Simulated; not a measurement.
**Zinc-blende AlN, displaced supercell (64 atoms): support functions against a reference**

The cell holds 64 atoms: 32 Al and 32 N. Its edges and angles: a = 8.761 Å, b = 8.761 Å, c = 8.760 Å, α = 90.0°, β = 90.0°, γ = 88.3°. It derives from AlN (zinc-blende), repeated 2×2×2. zinc-blende AlN (a = 4.38 A), 2 x 2 x 2 conventional cells, xy shear strain +3 %; every coordinate displaced by a Gaussian of 0.03 A.

| Quantity | Value |
| --- | --- |
| method | Kohn-Sham DFT, PBE, PAW (set soft_2), plane waves (and 3 further levels or steps) |
| program | unnamed code |
| settings of one run | cutoff 420 eV, 1×1×1 k-mesh, Fermi-Dirac occupations, smearing width 0.025 eV, threads 4, repeats 1×1×1 |
| cost | 11 runs, 14 min in all on 4 threads of Arm Neoverse V2, shared host (the runs of this entry) |
| notes | One k-point samples the zone, so gaps and level spacings can miss the band edges. The geometry was built by rule, was displaced at random and isn’t relaxed at this level: its force components are 0.76 eV/Å r.m.s. Only the Γ point is sampled, in a cell whose shortest periodic width is 9 Å. |
| free energy per atom | -462.0523 eV/atom |
| density | 3.241 g/cm³ |
| pressure | 4.009 GPa |
| r.m.s. force component | 0.7631 eV/Å |
| spacing of highest filled and lowest empty level | 3.072 eV |
| wall time of the 11 DFT runs | 14 min |

Against plane waves at 420 eV, the forces differ by 0.28 meV/Å (0.037 %) with support functions medium. At 64 atoms the fastest of the runs at a preset level, support functions low, takes roughly 11 times the time of plane waves (whose run also made extra analyses, so the like-for-like ratio is larger), in 9 SCF cycles against 7.

[Hosts, paths, dates, database ids (printed as entryN), source tags and the programs' standing remarks are cut or masked in the printed files.]
